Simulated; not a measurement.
# TaGe2N4 bilayer (AB) in a perpendicular field

Aim: how the TaGe2N4 bilayer (AB) screens a field along its normal, and what the field does to its bands. A positive field points along +c.

Calculated with an electronic-structure code; plane-wave DFT, PBE-D3(BJ), built-in PAW.

### 1. The starting structure

The cell holds 14 atoms: 8 N, 4 Ge and 2 Ta. Its edges and angles: a = 3.020 Å, b = 3.020 Å, c = 67.808 Å, α = 90.0°, β = 90.0°, γ = 120.0°. Regions: layer 1: TaGe2N4, 7 atoms (4 N, 2 Ge and 1 Ta); layer 2: TaGe2N4, 7 atoms (4 N, 2 Ge and 1 Ta). Vacuum lies along c.

As a file:

```xyz
14
Lattice="3.0200 0.0000 0.0000 -1.5100 2.6154 0.0000 0.0000 0.0000 67.8076" Properties=species:S:1:pos:R:3
N     0.0000    0.0000   24.7000
Ge    0.0000    1.7436   25.2878
N     0.0000    1.7436   27.1278
Ta    0.0000    0.0000   28.5019
N     0.0000    1.7436   29.8760
Ge    0.0000    1.7436   31.7160
N     0.0000    0.0000   32.3038
N     0.0000    1.7436   35.5038
Ge    1.5100    0.8718   36.0916
N     1.5100    0.8718   37.9316
Ta    0.0000    1.7436   39.3057
N     1.5100    0.8718   40.6799
Ge    1.5100    0.8718   42.5199
N     0.0000    1.7436   43.1076
```

### 2. Relaxation

The starting cell is a guess, so the in-plane lattice and the atoms are relaxed first, with the slab cut off from its images along the normal.

Contents of input.yaml:

```yaml
crystal:
  lattice:
    - [3.02, 0.0, 0.0]
    - [-1.51, 2.6153967194, 0.0]
    - [0.0, 0.0, 67.8076251284]
  atoms:
    - { symbol: "N", position: [0.0, 0.0, 0.3642658175] }
    - { symbol: Ge, position: [0.3333333333, 0.6666666667, 0.37293393] }
    - { symbol: "N", position: [0.3333333333, 0.6666666667, 0.4000695213] }
    - { symbol: Ta, position: [0.0, 0.0, 0.4203348256], spin: 1.0 }
    - { symbol: "N", position: [0.3333333333, 0.6666666667, 0.4406001299] }
    - { symbol: Ge, position: [0.3333333333, 0.6666666667, 0.4677357212] }
    - { symbol: "N", position: [0.0, 0.0, 0.4764038337] }
    - { symbol: "N", position: [0.3333333333, 0.6666666667, 0.5235961663] }
    - { symbol: Ge, position: [0.6666666667, 0.3333333333, 0.5322642788] }
    - { symbol: "N", position: [0.6666666667, 0.3333333333, 0.5593998701] }
    - { symbol: Ta, position: [0.3333333333, 0.6666666667, 0.5796651744], spin: -1.0 }
    - { symbol: "N", position: [0.6666666667, 0.3333333333, 0.5999304787] }
    - { symbol: Ge, position: [0.6666666667, 0.3333333333, 0.62706607] }
    - { symbol: "N", position: [0.3333333333, 0.6666666667, 0.6357341825] }
  periodic: [true, true, false]
magnetization:
  spin_polarized: true
kpoints:
  mp_grid: { grid: [12, 12, 1] }
hamiltonian:
  xc: pbe
  dispersion: d3bj
scf:
  occupations: { method: fermi_dirac, width: 0.05 }
  convergence: { dr2_threshold: 1.0e-09 }
relax:
  f_tol: 0.004
  max_steps: 90
  cell: {}
output:
  write_potential: true
  write_density: true
  volumetric_format: npy
```

On the command line:

```console
> dft run input.yaml --threads 4 --pin off --max-ram 12288MiB --backend cpu --events-out ev --progress --plain --runs-dir out
```

Numbers of over 12 decimals in the logs are rounded to 6 here.

What it wrote:

```text
Warning: relax.cell: scf.convergence.dr2_threshold = 1e-9 eV is looser than the 1.73483501471e-10 eV advised for a relaxation that steers and ends on the stress (1e-10 eV for each atom of the cell: 14, times the square of relax.cell.stress_2d_tol = 0.05 N/m over 28.4 Å (the atoms' height at the walk's start and 5 Å past either face), 1.760e-2 GPa, over a crystal's default 0.05). What an SCF threshold leaves in a stress goes as its square root, and in the free energy as the threshold itself, and one threshold admits the most on a small cell: [figures from the program's tests cut] Set scf.convergence.dr2_threshold to 1.73483501471e-10 eV or tighter. [rest of the remark cut]
Engine: dft, aarch64-unknown-linux-gnu
Pseudopotentials: kind: paw
Pseudopotential: N, paw, valence charge 5, recommended cutoff 420 eV (normal), N.paw
Pseudopotential: Ge, paw, valence charge 14, recommended cutoff 420 eV (normal), Ge.paw
Pseudopotential: Ta, paw, valence charge 13, recommended cutoff 420 eV (normal), Ta.paw
Functional definition: PBE
  parameter kappa = 0.804
  parameter beta = 0.066725
  exchange = pbe_x(kappa = kappa, mu = beta*pi^2/3)
  correlation = pbe_c(beta = beta)
Crystal: 14 atoms, lattice volume = 535.578 Å³
Basis set: ecut = 420 eV, 10307 PW (Γ), exchange–correlation on 48×48×960 points (8 copies of the dense FFT grid, shifted against one another)
Bands: 76, of which v1, the nominal top of the filled ones, is band 61 counted from 1 (60 counted from 0)
Symmetry: 6 space group operations
Space group: P3m1 (ITA 156), of the structure as read, at distance tolerance 8.1e-5 Å
Magnetic group: BNS 156.49 (UNI 1279), of the structure as read, at distance tolerance 8.1e-5 Å
k-points: 19 of 144 (time reversal used)
Non-local potential: N, projectors of the file, l = 0: 2, l = 1: 2, l = 2: 1
Non-local potential: Ge, projectors of the file, l = 0: 2, l = 1: 2, l = 2: 3, l = 3: 1
Non-local potential: Ta, projectors of the file, l = 0: 3, l = 1: 2, l = 2: 2, l = 3: 1
PAW form: soft (Blöchl's): semilocal exchange-correlation on the pseudo side does not see the compensation charge
PAW one-centre angular grid: N, 110 points (default); XC on 64 Gauss nodes
PAW one-centre angular grid: Ge, 590 points (default); XC on 64 Gauss nodes
PAW one-centre angular grid: Ta, 590 points (default); XC on 64 Gauss nodes
Initial density: superposition of atomic densities (neutral atoms: chi_scale 0, normalization atom)
Starting moments: Σ|m| = 2 μB on 2 of 14 sites
Starting magnetic order: compensated ferrimagnet; no operation exchanges its spin sublattices
Initial wavefunctions: pseudopotential atomic-orbital guess
Functional: x = pbe(κ = 0.804, μ = 0.219515), c = pbe(β = 0.066725)
SCF iter   1: F=—  HF=-40137.700797 eV  |F-HF|=—  |Δ(HF+E_count)|=         —  Δρ=4.63e-2 (↑4.63e-2 ↓4.63e-2)  dr2=5.31e1  dr2_m=8.01e-2  M=-0.000 μB ∫|m|=1.662 μB  β_m=0.30  ethr=3.10e-3  ⟨swp⟩=10.3  Hψ=16256  notcnv=0  defer=213
Mixer restart at iter 1: flushing history
preconditioner: auto → LDOS  [metal: Δε(μ)=0.081 eV  Ē_g=17.987 eV  σ=0.050 eV  W_gap=0.38  n_scr=46 (ndim 8)  ℏωp=16.5 eV  f_vac=0.679  D(μ)=3.11/eV (n_scr^D=22)]
spin=Collinear: LDOS preconditioning applied to the charge; magnetization (m = ρ↑ − ρ↓) channel mixes plain (no charge-response kernel on spin).
SCF iter   2: F=—  HF=-40125.307465 eV  |F-HF|=—  |Δ(HF+E_count)|=    1.24e1  Δρ=1.95e-2 (↑1.95e-2 ↓1.95e-2)  dr2=9.36e0  dr2_m=3.88e-2  M=0.001 μB ∫|m|=1.576 μB  β_m=0.39  ethr=3.10e-3  ⟨swp⟩=4.7  Hψ=7602  notcnv=0  defer=340
SCF iter   3: F=—  HF=-40123.315291 eV  |F-HF|=—  |Δ(HF+E_count)|=    1.99e0  Δρ=7.44e-3 (↑7.39e-3 ↓7.44e-3)  dr2=7.69e-1  dr2_m=1.07e-2  M=0.000 μB ∫|m|=1.456 μB  β_m=0.54  ethr=3.10e-3  ⟨swp⟩=3.6  Hψ=5790  notcnv=0  defer=341
SCF iter   4: F=—  HF=-40123.311712 eV  |F-HF|=—  |Δ(HF+E_count)|=   3.58e-3  Δρ=1.99e-3 (↑1.99e-3 ↓1.96e-3)  dr2=6.68e-2  dr2_m=2.09e-3  M=0.002 μB ∫|m|=1.338 μB  β_m=0.65  ethr=6.31e-4  ⟨swp⟩=3.0  Hψ=5664  notcnv=0  defer=341
SCF iter   5: F=—  HF=-40123.322078 eV  |F-HF|=—  |Δ(HF+E_count)|=         —  Δρ=8.53e-4 (↑8.49e-4 ↓8.53e-4)  dr2=3.79e-3  dr2_m=2.40e-3  M=0.003 μB ∫|m|=1.178 μB  β_m=0.65  ethr=5.48e-5  ⟨swp⟩=4.1  Hψ=7003  notcnv=0  defer=334
SCF iter   6: F=—  HF=-40123.323337 eV  |F-HF|=—  |Δ(HF+E_count)|=   1.26e-3  Δρ=4.91e-4 (↑4.89e-4 ↓4.91e-4)  dr2=7.59e-4  dr2_m=9.01e-4  M=0.003 μB ∫|m|=1.135 μB  β_m=0.78  ethr=3.10e-6  ⟨swp⟩=3.5  Hψ=6941  notcnv=0  defer=334
SCF iter   7: F=—  HF=-40123.324639 eV  |F-HF|=—  |Δ(HF+E_count)|=   1.30e-3  Δρ=2.47e-4 (↑2.47e-4 ↓2.47e-4)  dr2=2.73e-4  dr2_m=2.24e-4  M=0.003 μB ∫|m|=1.097 μB  β_m=0.77  ethr=6.22e-7  ⟨swp⟩=3.3  Hψ=6604  notcnv=0  defer=334
SCF iter   8: F=—  HF=-40123.324944 eV  |F-HF|=—  |Δ(HF+E_count)|=   3.05e-4  Δρ=7.47e-5 (↑7.47e-5 ↓7.47e-5)  dr2=1.35e-5  dr2_m=2.35e-5  M=0.003 μB ∫|m|=1.066 μB  β_m=0.89  ethr=2.23e-7  ⟨swp⟩=3.4  Hψ=6642  notcnv=0  defer=334
SCF iter   9: F=—  HF=-40123.325017 eV  |F-HF|=—  |Δ(HF+E_count)|=   7.26e-5  Δρ=3.17e-5 (↑3.17e-5 ↓3.15e-5)  dr2=8.43e-6  dr2_m=3.41e-6  M=0.004 μB ∫|m|=1.050 μB  β_m=0.90  ethr=1.11e-8  ⟨swp⟩=4.7  Hψ=7608  notcnv=0  defer=334
SCF iter  10: F=—  HF=-40123.325032 eV  |F-HF|=—  |Δ(HF+E_count)|=   1.46e-5  Δρ=1.81e-5 (↑1.81e-5 ↓1.77e-5)  dr2=3.77e-6  dr2_m=7.10e-7  M=0.004 μB ∫|m|=1.043 μB  β_m=0.88  ethr=6.91e-9  ⟨swp⟩=3.3  Hψ=6179  notcnv=0  defer=334
SCF iter  11: F=—  HF=-40123.325038 eV  |F-HF|=—  |Δ(HF+E_count)|=   6.60e-6  Δρ=8.41e-6 (↑8.41e-6 ↓8.20e-6)  dr2=8.43e-7  dr2_m=1.26e-7  M=0.004 μB ∫|m|=1.039 μB  β_m=0.89  ethr=3.09e-9  ⟨swp⟩=3.4  Hψ=6675  notcnv=0  defer=334
SCF iter  12: F=—  HF=-40123.325041 eV  |F-HF|=—  |Δ(HF+E_count)|=   2.55e-6  Δρ=4.24e-6 (↑4.24e-6 ↓4.15e-6)  dr2=3.86e-7  dr2_m=6.79e-9  M=0.004 μB ∫|m|=1.037 μB  β_m=0.71  ethr=6.91e-10  ⟨swp⟩=3.6  Hψ=6487  notcnv=0  defer=334
SCF iter  13: F=—  HF=-40123.325041 eV  |F-HF|=—  |Δ(HF+E_count)|=   2.93e-8  Δρ=9.36e-7 (↑9.36e-7 ↓8.60e-7)  dr2=2.15e-8  dr2_m=1.61e-9  M=0.004 μB ∫|m|=1.037 μB  β_m=0.77  ethr=3.16e-10  ⟨swp⟩=3.2  Hψ=6173  notcnv=0  defer=334
SCF iter  14: F=—  HF=-40123.325041 eV  |F-HF|=—  |Δ(HF+E_count)|=   1.78e-7  Δρ=3.77e-7 (↑3.77e-7 ↓3.63e-7)  dr2=1.50e-9  dr2_m=2.60e-10  M=0.004 μB ∫|m|=1.037 μB  β_m=0.82  ethr=1.76e-11  ⟨swp⟩=3.8  Hψ=6414  notcnv=0  defer=334
SCF iter  15: F=—  HF=-40123.325041 eV  |F-HF|=—  |Δ(HF+E_count)|=   7.10e-8  Δρ=1.96e-7 (↑1.96e-7 ↓1.79e-7)  dr2=2.77e-9  dr2_m=3.93e-11  M=0.004 μB ∫|m|=1.037 μB  β_m=0.82  ethr=1.23e-12  ⟨swp⟩=3.7  Hψ=6822  notcnv=0  defer=334
[...]
preconditioner: auto → LDOS  [metal: Δε(μ)=0.032 eV  Ē_g=18.425 eV  σ=0.050 eV  W_gap=0.16  n_scr=44 (ndim 8)  ℏωp=16.3 eV  f_vac=0.696  D(μ)=4.27/eV (n_scr^D=24)]
spin=Collinear: LDOS preconditioning applied to the charge; magnetization (m = ρ↑ − ρ↓) channel mixes plain (no charge-response kernel on spin).
SCF iter   2: F=—  HF=-40124.414806 eV  |F-HF|=—  |Δ(HF+E_count)|=   1.52e-3  Δρ=9.18e-6 (↑9.18e-6 ↓9.18e-6)  dr2=6.32e-8  dr2_m=1.08e-10  M=0.020 μB ∫|m|=1.399 μB  β_m=0.60  ethr=2.67e-10  ⟨swp⟩=5.0  Hψ=9500  notcnv=0  defer=2
SCF iter   3: F=—  HF=-40124.415248 eV  |F-HF|=—  |Δ(HF+E_count)|=   4.42e-4  Δρ=2.90e-6 (↑2.89e-6 ↓2.90e-6)  dr2=1.26e-8  dr2_m=4.38e-11  M=0.020 μB ∫|m|=1.399 μB  β_m=0.56  ethr=5.18e-11  ⟨swp⟩=4.3  Hψ=6968  notcnv=0  defer=2
SCF iter   4: F=—  HF=-40124.415341 eV  |F-HF|=—  |Δ(HF+E_count)|=   9.29e-5  Δρ=1.91e-7 (↑1.87e-7 ↓1.91e-7)  dr2=6.31e-10  dr2_m=1.96e-11  M=0.020 μB ∫|m|=1.399 μB  β_m=0.67  ethr=1.04e-11  ⟨swp⟩=4.4  Hψ=6947  notcnv=0  defer=2
iter 5 met the thresholds in force, and the SCF goes on: an eigenvalue changes by 0.16 meV, over its tolerance of 0.05 meV (output.eigenvalues, Limitations)
SCF iter   5: F=-40124.415343 eV  HF=-40124.415343 eV  |F-HF|=1.18e-7  |Δ(HF+E_count)|=   1.50e-6  Δρ=5.77e-8 (↑5.63e-8 ↓5.77e-8)  dr2=5.45e-11  dr2_m=6.23e-12  M=0.020 μB ∫|m|=1.399 μB  β_m=0.73  ethr=1.00e-12  ⟨swp⟩=16.4  Hψ=25863  notcnv=0
SCF iter   6: F=-40124.415343 eV  HF=-40124.415343 eV  |F-HF|=6.91e-10  |Δ(HF+E_count)|=   1.19e-7  Δρ=3.16e-8 (↑2.91e-8 ↓3.16e-8)  dr2=9.95e-12  dr2_m=2.40e-12  M=0.020 μB ∫|m|=1.399 μB  ethr=1.00e-12  ⟨swp⟩=8.7  Hψ=17635  notcnv=0
SCF 11 converged in 6 iterations: F = -40124.415343 eV  dr2 = 9.95e-12
relax step  11: F+E_penalty+E_count = -40124.41534276 eV  Δ(F+E_penalty+E_count) = -2.193e-4 eV  max|allowed force component| = 3.326e-3 eV/Å  Δτ_max = 0.0000 Å  P = -0.006 N/m  Ω = 549.055 Å³  fix = [c, alpha, beta]  reactions: c -0.000 N/m  stress off target by 6.14e-3 N/m on what of the cell is left free  SCF on the basis re-selected at this cell (its energy is not comparable with the rows above)  (6 SCF iters)
basis re-selected at this cell: Δ(F+E_penalty+E_count) = -2.193e-4 eV, ΔP = +0.002 N/m vs the last step (what re-selecting the basis moved, of the pressure what is left beyond the Pulay correction that the steps carried, after the strain that the cell walked since its last selection, with what the two solves' SCF thresholds leave and, on support functions, any second-order correction that the steps lacked; it is no m [...]
WARN: The output density's exchange-correlation potential varies sharply where the density is thin. Do not read a vacuum level from v_tot or v_xc, or from such a field of the output density. On a cell that repeats whose density bears no net charge and no dipole along the vacuum's axis use v_es (v_loc + v_h of the components); under efield.dipole_correction with no amplitude use v_es + v_field, which holds any externa [...]
SCF converged after 6 iterations
an eigenvalue changed by more than its tolerance at an iteration that met the thresholds in force, so the SCF went on 1 time: the last check found none over its tolerance
Magnetization: 0.0198 μB (61.0099 up, 60.9901 down)
Absolute magnetization: 1.3991 μB (∫|ρ↑−ρ↓|, with the PAW one-centre terms)
Spin contamination: 0.5827 ħ² per cell (⟨S²⟩ above its minimum at these occupations)
Per-site moments (μB) at R_I (Å): [(0.00634531, 0.770916), (0.00277477, 0.770916), (0.00719428, 0.773602), (0.244931, 0.884859), (0.0074636, 0.773780), (0.00275756, 0.769363), (0.00635178, 0.769363), (-0.00550365, 0.770643), (-0.00267673, 0.770643), (-0.00685748, 0.772359), (-0.238208, 0.885127), (-0.00741483, 0.773652), (-0.00270888, 0.770941), (-0.0062272, 0.770941)]
Free energy (F): -40124.415343 eV
Harris-Foulkes:  -40124.415343 eV  (|F-HF|=6.91e-10)
Internal energy: -40124.381874 eV  (E = F + TS)
E sigma→0 (E₀):  -40124.398608 eV
Entropy (-TS):   -0.033469 eV (-2.391 meV/atom)
Fermi energy:    -5.427004 eV
--- Per-component energies (eV) ---
  E_band       = -2864.800285
  E_kinetic    = 2228.236773
  E_local      = -1729313.648436  (includes V_loc(G=0)·N_el)
  E_nonlocal   = 2087.125916
  E_hartree    = 862535.355672
  E_xc         = -1219.667514
  E_vxc        = -1278.188851  (∫ρ·V_xc dr)
  E_paw        = -25908.192460  (= ΣΔE_a)
  E_vpaw       = -1659.039446  (= ΣTr[D̂ρ^β])
  E_aug_tail   = 0.002215  (compensation charges beyond the density's cutoff)
  E_ewald      = 849470.023715
  E_disp       = -3.617755  (pairwise vdW)
  E_smearing   = -0.033469  (= −TS)
  E_closure    = 0.000000  (closes the sum)
  Σ components = -40124.415343   (vs F -40124.415343, Δ=0.00e0)
--- Forces (eV/Å), atoms counted from 1 ---
  atom   1  N      0.00000000    -0.00000000     0.00014885
  atom   2  Ge     0.00000000     0.00000000    -0.00151359
  atom   3  N      0.00000000    -0.00000000     0.00225111
  atom   4  Ta     0.00000000    -0.00000000     0.00118363
  atom   5  N      0.00000000    -0.00000000    -0.00332586
  atom   6  Ge     0.00000000     0.00000000     0.00217812
  atom   7  N      0.00000000    -0.00000000    -0.00042208
  atom   8  N      0.00000000    -0.00000000     0.00023172
  atom   9  Ge     0.00000000     0.00000000    -0.00207942
  atom  10  N      0.00000000    -0.00000000     0.00321263
  atom  11  Ta     0.00000000    -0.00000000    -0.00081493
  atom  12  N      0.00000000    -0.00000000    -0.00210891
  atom  13  Ge    -0.00000000     0.00000000     0.00127593
  atom  14  N      0.00000000    -0.00000000    -0.00021739
  max |Σ_I F_I| component: 1.88e-7 eV/Å
--- 2D stress c σ (N/m, compression-positive) ---
       -0.006137      -0.000000       0.000000
       -0.000000      -0.006137       0.000000
        0.000000       0.000000      -0.000000
  P = ½ c Tr σ = -0.0061 N/m
--- Band table (eV; the first three rows and the last of 38) ---
  k-point 0 ↑: bands = [... 57 lower, -7.7332, -7.5542, -6.9897, -5.2926, -4.9408, -3.7819, -3.6963, -3.1469, ... 11 higher]
  k-point 1 ↑: bands = [... 57 lower, -7.8500, -7.3191, -6.9378, -5.0284, -4.6480, -3.4452, -3.3853, -3.2808, ... 11 higher]
  k-point 2 ↑: bands = [... 57 lower, -8.0899, -7.3170, -7.0384, -5.1823, -4.6290, -3.3177, -3.1306, -2.8821, ... 11 higher]
  k-point 18 ↓: bands = [... 57 lower, -7.8023, -7.1976, -7.1548, -5.3485, -4.7448, -3.1012, -2.5126, -1.2924, ... 11 higher]
  the weakly bound empty levels are not read free of the cell's end (no_gap_told)
--- Relaxed structure (9 steps of the walk, 9 accepted, 2 SCFs on fresh bases) ---
  F+E_penalty+E_count = -40124.41534276 eV   max|allowed force component| = 3.326e-3 eV/Å   (the final SCF, on the basis selected at the relaxed cell)
  cell:  # Å, volume = 549.0548 Å³
    - [3.057759, 0, 0]
    - [-1.528879, 2.648097, 0]
    - [0, 0, 67.8076251284]
  atoms:
    - { symbol: N, position: [-1.956299656412463e-17, 2.5564789937947415e-17, 0.370248] }
    - { symbol: Ge, position: [0.333333, 0.666667, 0.379292] }
    - { symbol: N, position: [0.333333, 0.666667, 0.406950] }
    - { symbol: Ta, position: [-2.4157823045903282e-17, 2.4251982371724928e-17, 0.424948] }
    - { symbol: N, position: [0.333333, 0.666667, 0.442919] }
    - { symbol: Ge, position: [0.333333, 0.666667, 0.470583] }
    - { symbol: N, position: [-2.9398036438288633e-17, 2.2754778545329125e-17, 0.479457] }
    - { symbol: N, position: [0.333333, 0.666667, 0.520448] }
    - { symbol: Ge, position: [0.666667, 0.333333, 0.529463] }
    - { symbol: N, position: [0.666667, 0.333333, 0.557076] }
    - { symbol: Ta, position: [0.333333, 0.666667, 0.575072] }
    - { symbol: N, position: [0.666667, 0.333333, 0.593060] }
    - { symbol: Ge, position: [0.666667, 0.333333, 0.620719] }
    - { symbol: N, position: [0.333333, 0.666667, 0.629766] }
```

It took 14 min on 4 threads of Arm Neoverse V1, shared host; peak memory 2.1 GiB.

Relaxation path:

| step | energy less that of the first step (eV) | largest force component (eV/Å) | volume (Å³) |
| --- | --- | --- | --- |
| 1 | 0.0000 | 3.3749 | 535.58 |
| 2 | -0.9448 | 0.7002 | 546.53 |
| 3 | -1.0548 | 0.2079 | 547.59 |
| 4 | -1.0741 | 0.1217 | 548.12 |
| 5 | -1.0763 | 0.0402 | 548.90 |
| 6 | -1.0766 | 0.0170 | 548.79 |
| 7 | -1.0766 | 0.0074 | 548.79 |
| 8 | -1.0766 | 0.0006 | 548.75 |
| 9* | -1.0903 | 0.0011 | 548.75 |
| 10 | -1.0901 | 0.0033 | 549.05 |
| 11* | -1.0903 | 0.0033 | 549.05 |

Relaxation steps marked * repeat the geometry before them on a plane-wave basis chosen anew for their cell, so energy and pressure can jump there.

Forces are held to the 6 operations that the run works with; a distortion that breaks them can't arise in this run.

| cell as run | before | after | change |
| --- | --- | --- | --- |
| a (Å) | 3.020 | 3.058 | +1.3 % |
| b (Å) | 3.020 | 3.058 | +1.3 % |

The atoms that moved most (Å, along periodic axes as changes of fractional coordinates times the final cell, across vacuum about the mean position):

| atom | dx | dy | dz | length |
| --- | --- | --- | --- | --- |
| N3 | 0.000 | 0.000 | 0.467 | 0.467 |
| N12 | 0.000 | 0.000 | -0.466 | 0.466 |
| Ge2 | 0.000 | 0.000 | 0.431 | 0.431 |
| Ge13 | 0.000 | 0.000 | -0.430 | 0.430 |
| N1 | 0.000 | 0.000 | 0.406 | 0.406 |
| N14 | 0.000 | 0.000 | -0.405 | 0.405 |
| Ta4 | 0.000 | 0.000 | 0.313 | 0.313 |
| Ta11 | 0.000 | 0.000 | -0.311 | 0.311 |

Final coordinates:

```cif
data_structure
_symmetry_space_group_name_H-M 'P 1'
_symmetry_Int_Tables_number 1
_cell_length_a 3.0578
_cell_length_b 3.0578
_cell_length_c 67.8076
_cell_angle_alpha 90.000
_cell_angle_beta 90.000
_cell_angle_gamma 120.000
_cell_volume 549.05
loop_
_atom_site_label
_atom_site_type_symbol
_atom_site_fract_x
_atom_site_fract_y
_atom_site_fract_z
_atom_site_occupancy
N1 N 0.00000 0.00000 0.37025 1
Ge2 Ge 0.33333 0.66667 0.37929 1
N3 N 0.33333 0.66667 0.40695 1
Ta4 Ta 0.00000 0.00000 0.42495 1
N5 N 0.33333 0.66667 0.44292 1
Ge6 Ge 0.33333 0.66667 0.47058 1
N7 N 0.00000 0.00000 0.47946 1
N8 N 0.33333 0.66667 0.52045 1
Ge9 Ge 0.66667 0.33333 0.52946 1
N10 N 0.66667 0.33333 0.55708 1
Ta11 Ta 0.33333 0.66667 0.57507 1
N12 N 0.66667 0.33333 0.59306 1
Ge13 Ge 0.66667 0.33333 0.62072 1
N14 N 0.33333 0.66667 0.62977 1
```

This step gave:

- energy at zero smearing: -40124.3986 eV
- total moment: 0.01976 μB

Site moment by atom:

| atom | site moment (μB) |
| --- | --- |
| N1 | 0.006 |
| Ge2 | 0.003 |
| N3 | 0.007 |
| Ta4 | 0.245 |
| N5 | 0.007 |
| Ge6 | 0.003 |
| N7 | 0.006 |
| N8 | -0.006 |
| Ge9 | -0.003 |
| N10 | -0.007 |
| Ta11 | -0.238 |
| N12 | -0.007 |
| Ge13 | -0.003 |
| N14 | -0.006 |

The lattice constant a goes from 3.020 to 3.058 Å.

(Continued in part 2 of 4.)

[Logs are printed without paths, hosts, clocks, repeated set-up lines and the standing remarks that a program may print on its own settings, such as how far it seeks lower states.]

[Hosts, paths, dates, database ids (printed as entryN), source tags and the programs' standing remarks are cut or masked in the printed files.]

[Maps of the electrostatic potential energy from the program leave out the sawtooth potential of an applied field or a dipole correction, so their vacuum need not be flat; planar profiles and work functions include it.]
